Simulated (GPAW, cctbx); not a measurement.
## Reading charge transfer from structure factors

TaRu, Pm-3m (no. 221), a = 3.1749 Å, b = 3.1749 Å, c = 3.1749 Å, α = 90.00°, β = 90.00°, γ = 90.00°.

```
atom  mult.    x    y    z
 Ta1      1    0    0    0
 Ru1      1  1/2  1/2  1/2
```

The structure was built from the caesium chloride structure type, with a starting volume within about 10 % of a database entry's, and then relaxed; it need not be the stable form.

Absolute values of the static structure factors of the conventional cell from DFT (PBE, GPAW) against free spherical atoms, in electrons:

| hkl | d (Å) | free atoms | crystal |
| --- | --- | --- | --- |
| 010 | 3.175 | 27.16 | 27.16 |
| 011 | 2.245 | 93.76 | 93.43 |
| 111 | 1.833 | 25.37 | 25.48 |
| 020 | 1.587 | 82.92 | 82.79 |
| 021 | 1.420 | 23.74 | 23.81 |
| 121 | 1.296 | 75.57 | 75.68 |
| 022 | 1.123 | 70.08 | 70.18 |
| 122 | 1.058 | 20.84 | 20.77 |
| 030 | 1.058 | 20.84 | 20.90 |
| 031 | 1.004 | 65.77 | 65.73 |

**Question.** Which way does charge move, and which reflections show it best?

Project each element's phase sum on the total phase. At low angle |F| should rise if density moves to atoms that scatter in phase and fall if it moves to atoms that scatter against it.

| hkl | Ta in phase | Ru in phase | change (e) | (%) |
| --- | --- | --- | --- | --- |
| 010 | +1.0 | -1.0 | 0.00 | 0.0 |
| 011 | +1.0 | +1.0 | -0.34 | -0.4 |
| 111 | +1.0 | -1.0 | +0.11 | +0.4 |
| 020 | +1.0 | +1.0 | -0.13 | -0.2 |
| 021 | +1.0 | -1.0 | +0.07 | +0.3 |
| 121 | +1.0 | +1.0 | +0.11 | +0.1 |
| 022 | +1.0 | +1.0 | +0.10 | +0.1 |
| 122 | +1.0 | -1.0 | -0.07 | -0.3 |

Low-angle reflections that set elements apart and change by more than 0.05 e: 111. The real-space density gives Voronoi charges Ta +0.10, Ru -0.10 e. The rule read on the reflections points the other way from these charges in every case, so the two measures disagree on the direction. The reflections see the density near the nuclei and the atoms' change of size and shape; Voronoi cells count what crosses the midplanes.

Run times and hardware (TaRu), on shared hosts:

| program | run | level | atoms | k-mesh | cutoff | hardware | wall time |
| --- | --- | --- | --- | --- | --- | --- | --- |
| GPAW | relaxation | PBE | 2 | 6×6×6 | 570 eV | 4 MPI ranks of Arm Neoverse V2 | 11 s |
| GPAW | SCF and density | PBE | 2 | 7×7×7 | 450 eV | 4 MPI ranks of Arm Neoverse V2 | 4.7 s |
| cctbx | structure factors | – | – | – | – | 1 thread of Arm Neoverse V2 | 0.22 s |

Each time is that of one step. Some steps read the files of earlier runs, which need not all be listed here.

[Outputs are excerpts: Python notices, other lines and further rows are left out; steps that failed or that the build refused (PBEsol, TPSS) are not shown.]

[Logs are printed without paths, hosts, clocks, repeated set-up lines and the standing remarks that a program may print on its own settings, such as how far it seeks lower states.]
